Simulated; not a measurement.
# BeS (model cell, started as NiAs type): the cell at rest

Wanted: the relaxed cell of BeS (model cell, started as NiAs type).

Calculated with an electronic-structure code; DFT PBEsol, scalar-relativistic, plane waves, PAW; PAW set soft_1.

The structure was built from a prototype and need not be the compound's stable phase.

### 1. Starting point

The structure is hexagonal, space group P6_3/mmc (No. 194). Conventional cell: a = 3.141 Å, b = 3.141 Å, c = 5.026 Å, α = 90.00°, β = 90.00°, γ = 120.00°. Nearest to Be lie 6 S at 2.21 Å. Nearest to S lie 6 Be at 2.21 Å. Farther neighbours and most contacts between anions are not listed.

### 2. Probe on a coarse mesh

First a cheap look: the gap decides the mesh and the occupations, the pressure tells how far the cell has to move.

input.yaml reads:

```yaml
crystal:
  lattice:
    - [3.14139, 0.0, 0.0]
    - [-1.5707, 2.72053, 0.0]
    - [0.0, 0.0, 5.02623]
  atoms:
    - { symbol: Be, position: [0.0, 0.0, 0.0] }
    - { symbol: Be, position: [0.0, 0.0, 0.5] }
    - { symbol: S, position: [0.333333, 0.666667, 0.25] }
    - { symbol: S, position: [0.666667, 0.333333, 0.75] }
kpoints:
  mp_grid: { grid: [6, 6, 4] }
hamiltonian:
  xc: pbesol
  pseudopotentials: { kind: paw, paw: { folder: soft_1 }, xc_functional: pbe }
scf:
  occupations: { method: gaussian, width: 0.1 }
output:
  forces: true
  stress: true
  eigenvalues: true
```

Started as:

```sh
> dft run input.yaml --threads 4 --pin off --max-ram 10240MiB --backend cpu --events-out ev --progress --plain --runs-dir out
```

Numbers of over 12 decimals in the logs are rounded to 6 here.

The log of the run:

```text
[...]
--- Band table (eV; the first three rows and the last of 21) ---
  k-point 0: bands = [... 4 lower, 9.1752, 9.2482, 9.2482, 10.0985, 13.8417, 15.8759, 15.8759, 16.4233]
  k-point 1: bands = [... 4 lower, 9.2441, 9.2441, 9.2963, 9.2963, 14.1229, 15.3844, 15.3844, 15.7691]
  k-point 2: bands = [... 4 lower, 9.3320, 9.3320, 9.3320, 9.3320, 14.9156, 14.9156, 15.0781, 15.0781]
  k-point 20: bands = [... 4 lower, 3.0951, 3.0951, 9.1861, 9.1861, 13.8048, 13.8048, 14.6384, 14.6384]
[key lines of the parts left out:]
SCF converged after 6 iterations
Free energy (F): -1952.817701 eV
Fermi energy:    10.749921 eV
P = ⅓ Tr σ = 16.7063 GPa (167.063 kbar)
```

The job ended after 0.31 s (4 threads of Arm Neoverse V2, shared host; peak memory 0.27 GiB).

A gap read on the k-mesh alone can miss the band edges.

This step gave:

```
pressure           : 16.71 GPa
gap on the k-mesh  : 1.308 eV
volume per atom    : 10.74 Å³
direct gap on mesh : 3.320 eV
```

The coarse mesh shows a gap of 1.31 eV and a pressure of 16.7 GPa.

### 3. Rough relaxation

The start is far from rest, so a relaxation with loose tolerances brings it close first.

Edit input.yaml of step 2 so:

```diff
@@ -11,3 +11,3 @@
 kpoints:
-  mp_grid: { grid: [6, 6, 4] }
+  mp_grid: { grid: [9, 9, 4] }
 hamiltonian:
@@ -21 +21,6 @@
   eigenvalues: true
+relax:
+  adjacent_minimum: "off"
+  f_tol: 0.05
+  max_steps: 80
+  cell: { stress_tol: 0.5 }
```

The log of the run:

```text
[...]
Crystal: 4 atoms, lattice volume = 42.955 Å³
Basis set: ecut = 420 eV, 833 PW (Γ), exchange–correlation on 48×48×72 points (8 copies of the dense FFT grid, shifted against one another)
Bands: 12, of which v1, the nominal top of the filled ones, is band 8 counted from 1 (7 counted from 0)
Symmetry: 24 space group operations
[...]
F+E_penalty+E_count = -1953.08208329 eV   max|allowed force component| = 1.018e-16 eV/Å   (the final SCF, on the basis selected at the relaxed cell)
  cell:  # Å, volume = 48.3015 Å³
    - [3.276259, 3.0106841856536028e-6, 0.0]
    - [-1.638132, 2.837322, 0.0]
    - [0.0, 0.0, 5.196055]
  atoms:
    - { symbol: Be, position: [0, 0, 0] }
    - { symbol: Be, position: [0, 0, 0.5] }
    - { symbol: S, position: [0.333333, 0.666667, 0.25] }
    - { symbol: S, position: [0.666667, 0.333333, 0.75] }
[key lines of the parts left out:]
SCF converged after 3 iterations
Free energy (F): -1953.082083 eV
Fermi energy:    9.104763 eV
P = ⅓ Tr σ = -0.1430 GPa (-1.430 kbar)
```

Run time: 1.7 s. Hardware: 4 threads; peak memory 0.3 GiB.

Step by step:

| step | energy less that of the first step (eV) | largest force component (eV/Å) | pressure (GPa) | volume (Å³) |
| --- | --- | --- | --- | --- |
| 1 | 0.0000 | 0.0000 | 16.62 | 42.96 |
| 2 | -0.2113 | 0.0000 | 5.76 | 46.07 |
| 3 | -0.2468 | 0.0000 | 0.56 | 48.00 |
| 4 | -0.2489 | 0.0000 | -0.17 | 48.30 |
| 5* | -0.2502 | 0.0000 | -0.14 | 48.30 |

Relaxation steps marked * repeat the geometry before them on a plane-wave basis chosen anew for their cell, so energy and pressure can jump there.

The run keeps the 24 symmetry operations that it works with, so distortions that break them were not tested.

| conventional cell, symmetrised | before | after | change |
| --- | --- | --- | --- |
| a (Å) | 3.141 | 3.276 | +4.3 % |
| b (Å) | 3.141 | 3.276 | +4.3 % |
| c (Å) | 5.026 | 5.196 | +3.4 % |
| volume (Å³/atom) | 10.74 | 12.08 | +12.4 % |

The relaxed structure:

```xyz
4
Lattice="3.2763 0.0000 0.0000 -1.6381 2.8373 0.0000 0.0000 0.0000 5.1961" Properties=species:S:1:pos:R:3 pbc="T T T"
Be    0.0000    0.0000    0.0000
Be    0.0000    0.0000    2.5980
S     0.0000    1.8915    1.2990
S     1.6381    0.9458    3.8970
```

This step gave:

```
pressure           : -0.1430 GPa
gap on the k-mesh  : 1.365 eV
volume per atom    : 12.08 Å³
direct gap on mesh : 3.316 eV
```

In this step the volume went from 10.74 to 12.08 Å³/atom.

### 4. Relaxation

The cell and atoms are relaxed, since residual forces and stress would shift the frequencies.

input.yaml reads:

```yaml
crystal:
  lattice:
    - [3.2762587711, 3.0107e-06, 0.0]
    - [-1.6381319929, 2.8373218198, 0.0]
    - [0.0, 0.0, 5.196054591]
  atoms:
    - { symbol: Be, position: [0.0, 0.0, 0.0] }
    - { symbol: Be, position: [0.0, 0.0, 0.5] }
    - { symbol: S, position: [0.3333333333, 0.6666666667, 0.25] }
    - { symbol: S, position: [0.6666666667, 0.3333333333, 0.75] }
kpoints:
  mp_grid: { grid: [9, 9, 6] }
hamiltonian:
  xc: pbesol
  pseudopotentials: { kind: paw, paw: { folder: soft_1 }, xc_functional: pbe }
scf:
  occupations: { method: gaussian, width: 0.02 }
output:
  forces: true
  stress: true
  eigenvalues: true
  write_density: true
  write_potential: true
  elf: true
  volumetric_format: npy
relax:
  adjacent_minimum: "off"
  f_tol: 0.005
  max_steps: 80
  cell: { stress_tol: 0.05 }
```

The log of the run:

```text
[...]
Crystal: 4 atoms, lattice volume = 48.302 Å³
Basis set: ecut = 420 eV, 965 PW (Γ), exchange–correlation on 48×48×72 points (8 copies of the dense FFT grid, shifted against one another)
Bands: 12, of which v1, the nominal top of the filled ones, is band 8 counted from 1 (7 counted from 0)
Symmetry: 24 space group operations
[...]
k-points: 48 of 486
[...]
SCF iter   1: F=—  HF=-1953.172457 eV  |F-HF|=—  |Δ(HF+E_count)|=         —  Δρ=2.89e-2  dr2=3.33e-1  ethr=3.10e-3  ⟨swp⟩=6.3  Hψ=4245  notcnv=0
[...]
SCF iter   6: F=-1953.081171 eV  HF=-1953.081171 eV  |F-HF|=7.90e-10  |Δ(HF+E_count)|=   1.99e-7  Δρ=5.21e-6  dr2=6.80e-9  ethr=6.25e-10  ⟨swp⟩=11.8  Hψ=4999  notcnv=0
SCF 1 converged in 6 iterations: F = -1953.081171 eV  dr2 = 6.80e-9
[...]
relax step   1: F+E_penalty+E_count = -1953.08117088 eV  Δ(F+E_penalty+E_count) = +0.000e0 eV  max|allowed force component| = 2.637e-16 eV/Å  Δτ_max = 0.0000 Å  P = -0.137 GPa  Ω = 48.302 Å³  (6 SCF iters, dr2 threshold 1.00e-7 eV, accepted)
Crystal: 4 atoms, lattice volume = 48.256 Å³
[...]
SCF iter   3: F=-1953.081237 eV  HF=-1953.081238 eV  |F-HF|=1.02e-7  |Δ(HF+E_count)|=   1.19e-6  Δρ=3.30e-5  dr2=3.49e-7  ethr=1.86e-9  ⟨swp⟩=8.0  Hψ=4224  notcnv=0
SCF 2 converged in 3 iterations: F = -1953.081237 eV  dr2 = 3.49e-7
relax step   2: F+E_penalty+E_count = -1953.08123742 eV  Δ(F+E_penalty+E_count) = -6.653e-5 eV  max|allowed force component| = 3.701e-17 eV/Å  Δτ_max = 0.0000 Å  P = -0.024 GPa  Ω = 48.256 Å³  energy of the carried Pulay correction = +7.774e-6 eV  (3 SCF iters, dr2 threshold 3.61e-7 eV, accepted)
Crystal: 4 atoms, lattice volume = 48.258 Å³
[...]
SCF iter   3: F=-1953.081462 eV  HF=-1953.081462 eV  |F-HF|=3.12e-8  |Δ(HF+E_count)|=   3.97e-7  Δρ=1.26e-5  dr2=6.47e-8  ethr=2.50e-9  ⟨swp⟩=11.2  Hψ=4811  notcnv=0
SCF 3 converged in 3 iterations: F = -1953.081462 eV  dr2 = 6.47e-8
relax step   3: F+E_penalty+E_count = -1953.08146202 eV  Δ(F+E_penalty+E_count) = -2.246e-4 eV  max|allowed force component| = 1.064e-16 eV/Å  Δτ_max = 0.0000 Å  P = -0.032 GPa  Ω = 48.258 Å³  energy of the carried Pulay correction = +7.196e-6 eV  (3 SCF iters, dr2 threshold 4.00e-7 eV, accepted)
[...]
SCF iter   1: F=—  HF=-1953.081417 eV  |F-HF|=—  |Δ(HF+E_count)|=         —  Δρ=1.28e-5  dr2=6.49e-8  ethr=1.09e-6  ⟨swp⟩=3.1  Hψ=6095  notcnv=0
eigensolver tolerance schedule: the retry pair's looser diagonalisation over-reported the residual by 2679.66 of it (diagonalisation noise at 15.57 of the residual, at the tolerance the schedule requests for it); recorded, not acted on — ethr = c·dr2/N_el stays at c = 1.0e-1
SCF iter   2: F=—  HF=-1953.081455 eV  |F-HF|=—  |Δ(HF+E_count)|=   3.88e-5  Δρ=6.02e-6  dr2=6.60e-9  ethr=4.05e-10  ⟨swp⟩=3.2  Hψ=1268  notcnv=0
[...]
SCF iter   4: F=-1953.081455 eV  HF=-1953.081455 eV  |F-HF|=2.50e-12  |Δ(HF+E_count)|=  3.77e-10  Δρ=1.92e-7  dr2=8.58e-12  ethr=1.00e-12  ⟨swp⟩=6.0  Hψ=3347  notcnv=0
SCF 4 converged in 4 iterations: F = -1953.081455 eV  dr2 = 8.58e-12
relax step   4: F+E_penalty+E_count = -1953.08145550 eV  Δ(F+E_penalty+E_count) = +6.524e-6 eV  max|allowed force component| = 1.850e-17 eV/Å  Δτ_max = 0.0000 Å  P = -0.032 GPa  Ω = 48.258 Å³  stress off target by 3.40e-2 GPa  SCF on the basis re-selected at this cell (its energy is not comparable with the rows above)  (4 SCF iters)
basis re-selected at this cell: Δ(F+E_penalty+E_count) = +6.524e-6 eV, ΔP = +0.000 GPa vs the last step (what re-selecting the basis moved, of the pressure what is left beyond the Pulay correction that the steps carried, after the strain that the cell walked since its last selection, with what the two solves' SCF thresholds leave and, on support functions, any second-order correction that the steps lacked; it is no m [...]
SCF converged after 4 iterations
Free energy (F): -1953.081455 eV
[...]
Internal energy: -1953.081455 eV  (E = F + TS)
E sigma→0 (E₀):  -1953.081455 eV
Fermi energy:    9.096880 eV
[...]
--- Stress (GPa, compression-positive) ---
       -0.030402      -0.000000       0.000000
        0.000000      -0.030402       0.000000
        0.000000       0.000000      -0.033996
  P = ⅓ Tr σ = -0.0316 GPa (-0.316 kbar)
--- Band table (eV; the first three rows and the last of 48) ---
  k-point 0: bands = [... 4 lower, 7.5633, 7.5974, 7.5974, 8.4012, 11.7963, 13.3985, 14.0880, 14.0880]
  k-point 1: bands = [... 4 lower, 7.5876, 7.6169, 7.6169, 7.6742, 11.9083, 13.4766, 13.8798, 13.8798]
  k-point 2: bands = [... 4 lower, 7.6391, 7.6391, 7.6559, 7.6559, 12.2326, 13.2402, 13.5512, 13.5512]
  k-point 47: bands = [... 4 lower, 2.1426, 2.1426, 7.6193, 7.6193, 12.1745, 12.1745, 12.9055, 12.9055]
--- Relaxed structure (3 steps of the walk, 3 accepted, 1 SCFs on fresh bases) ---
[...]
cell:  # Å, volume = 48.2580 Å³
    - [3.271362, 3.006204343412022e-6, 0]
    - [-1.635684, 2.833081, 0]
    - [0, 0, 5.206928]
  atoms:
    - { symbol: Be, position: [0, 0, 0] }
    - { symbol: Be, position: [0, 0, 0.500000] }
    - { symbol: S, position: [0.333333, 0.666667, 0.250000] }
    - { symbol: S, position: [0.666667, 0.333333, 0.750000] }
```

Wall time 1.8 s (4 threads); peak memory 0.33 GiB.

Relaxation path:

| step | energy less that of the first step (eV) | largest force component (eV/Å) | pressure (GPa) | volume (Å³) |
| --- | --- | --- | --- | --- |
| 1 | 0.0000 | 0.0000 | -0.14 | 48.30 |
| 2 | -0.0001 | 0.0000 | -0.02 | 48.26 |
| 3 | -0.0003 | 0.0000 | -0.03 | 48.26 |
| 4* | -0.0003 | 0.0000 | -0.03 | 48.26 |

Relaxation steps marked * repeat the geometry before them on a plane-wave basis chosen anew for their cell, so energy and pressure can jump there.

Forces are held to the 24 operations that the run works with; a distortion that breaks them can't arise in this run.

| conventional cell, symmetrised | before | after | change |
| --- | --- | --- | --- |
| a (Å) | 3.276 | 3.271 | -0.1 % |
| b (Å) | 3.276 | 3.271 | -0.1 % |
| c (Å) | 5.196 | 5.207 | +0.2 % |
| volume (Å³/atom) | 12.08 | 12.06 | -0.1 % |

Final coordinates:

```xyz
4
Lattice="3.2714 0.0000 0.0000 -1.6357 2.8331 0.0000 0.0000 0.0000 5.2069" Properties=species:S:1:pos:R:3 pbc="T T T"
Be    0.0000    0.0000    0.0000
Be    0.0000    0.0000    2.6035
S     0.0000    1.8887    1.3017
S     1.6357    0.9444    3.9052
```

This step gave:

```
pressure           : -0.03160 GPa
gap on the k-mesh  : 1.392 eV
volume per atom    : 12.06 Å³
direct gap on mesh : 3.395 eV
```

Electrostatic potential energy in the ac plane at fractional y = 1.000, with atoms of Be within 0.2 Å of it. With pseudopotentials it is smooth inside the atoms' cores, unlike the true potential.

Ten even steps from '0' (-33 eV) to '9' (10 eV):
```
00147899999987410
11368999999998631
44678999999998764
77889999999999887
88999998888999998
99999998888999999
99999988778899999
99999998888999999
88899999889999988
66789999999999876
23578999999998753
00258999999998520
00147899999987410
00147899999987410
00258999999998520
23578999999998753
66789999999999876
88899999889999988
99999998888999999
99999988778899999
99999998888999999
88999998888999998
77889999999999887
44678999999998764
11368999999998631
00147899999987410
00147899999987410
```
Columns run along a (3.3 Å; values clipped at the 3rd and 97th percentile), rows up along c (5.2 Å). Atoms in or near the plane, at fractional coordinates: Be at (0.00, 0.00), Be at (0.00, 0.50).

Valence density in the ac plane at fractional y = 1.000, with atoms of Be within 0.2 Å of it. It is the smooth field of the valence electrons, not physical close to the nuclei.

Ten even steps from '_' (0.05 e/Å³) to '@' (0.55 e/Å³):
```
____..::::::::::::::::::::::::..__
....::------------------------::..
::::::----================----::::
::::----====++********++====----::
::::----==++**##%%%%##**++==----::
::::::--==**##@@@@@@@@##**==--::::
::::::--==**##@@@@@@@@##**==--::::
::::::--==++##%%@@@@%%##++==--::::
::::----==++**########**++==----::
::::------==++++++++++++==------::
::::::--------========--------::::
....::::----::::::::::::----::::..
____..::::::::::::::::::::::::..__
____..::::::::::::::::::::::::..__
....::::----::::::::::::----::::..
::::::--------========--------::::
::::------==++++++++++++==------::
::::----==++**########**++==----::
::::::--==++##%%@@@@%%##++==--::::
::::::--==**##@@@@@@@@##**==--::::
::::::--==**##@@@@@@@@##**==--::::
::::----==++**##%%%%##**++==----::
::::----====++********++====----::
::::::----================----::::
....::------------------------::..
____..::::::::::::::::::::::::..__
____..::::::::::::::::::::::::..__
```
Columns run along a (3.3 Å), rows up along c (5.2 Å). Atoms in or near the plane, at fractional coordinates: Be at (0.00, 0.00), Be at (0.00, 0.50).

(Continued in part 2 of 2.)

[Logs are printed without paths, hosts, clocks, repeated set-up lines and the standing remarks that a program may print on its own settings, such as how far it seeks lower states.]

[Hosts, paths, dates, database ids (printed as entryN), source tags and the programs' standing remarks are cut or masked in the printed files.]
